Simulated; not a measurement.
Computed results, one entry a study.

```
NbSiB in the AlB2 type: lattice stability ahead of a resistivity run
1.0
     3.48728    0.00000    0.00000
    -1.74364    3.02007    0.00000
     0.00000    0.00000    3.46929
Nb B Si
1 1 1
Direct
  0.00000 0.00000 0.00000
  0.33333 0.66667 0.50000
  0.66667 0.33333 0.50000
# method: DFT PBE, scalar-relativistic, plane waves, PAW; PAW set soft_1
# program: unnamed code
# settings of one run: cutoff 420 eV, 9×9×6 k-mesh, Methfessel-Paxton occupations, smearing width 0.2 eV, 3×3×2 q-mesh, PAW set soft 1
# cost: 6 runs, 66 s in all on 4 threads of AMD EPYC 9R14 (Zen 4), shared host (the runs of this entry)
# notes: The structure was built from a prototype and need not be the compound’s stable phase. The program’s warnings: phonon interpolation lacks quadrupole term and vibrations at or below zero. The structure is a hand-built model. The structure was built by hand as an ordered model, and its stability against other phases was not tested.
# phonon run of the rows without a label of their own: PBE, q 3×3×2, k 9×9×6
# softest mode on the q mesh: -208 cm⁻¹ at q = (-0.333, -0.333, 0.5)
# highest frequency, solved or plainly interpolated: 692 cm⁻¹
```

[Logs are printed without paths, hosts, clocks, repeated set-up lines and the standing remarks that a program may print on its own settings, such as how far it seeks lower states.]

[Hosts, paths, dates, database ids (printed as entryN), source tags and the programs' standing remarks are cut or masked in the printed files.]
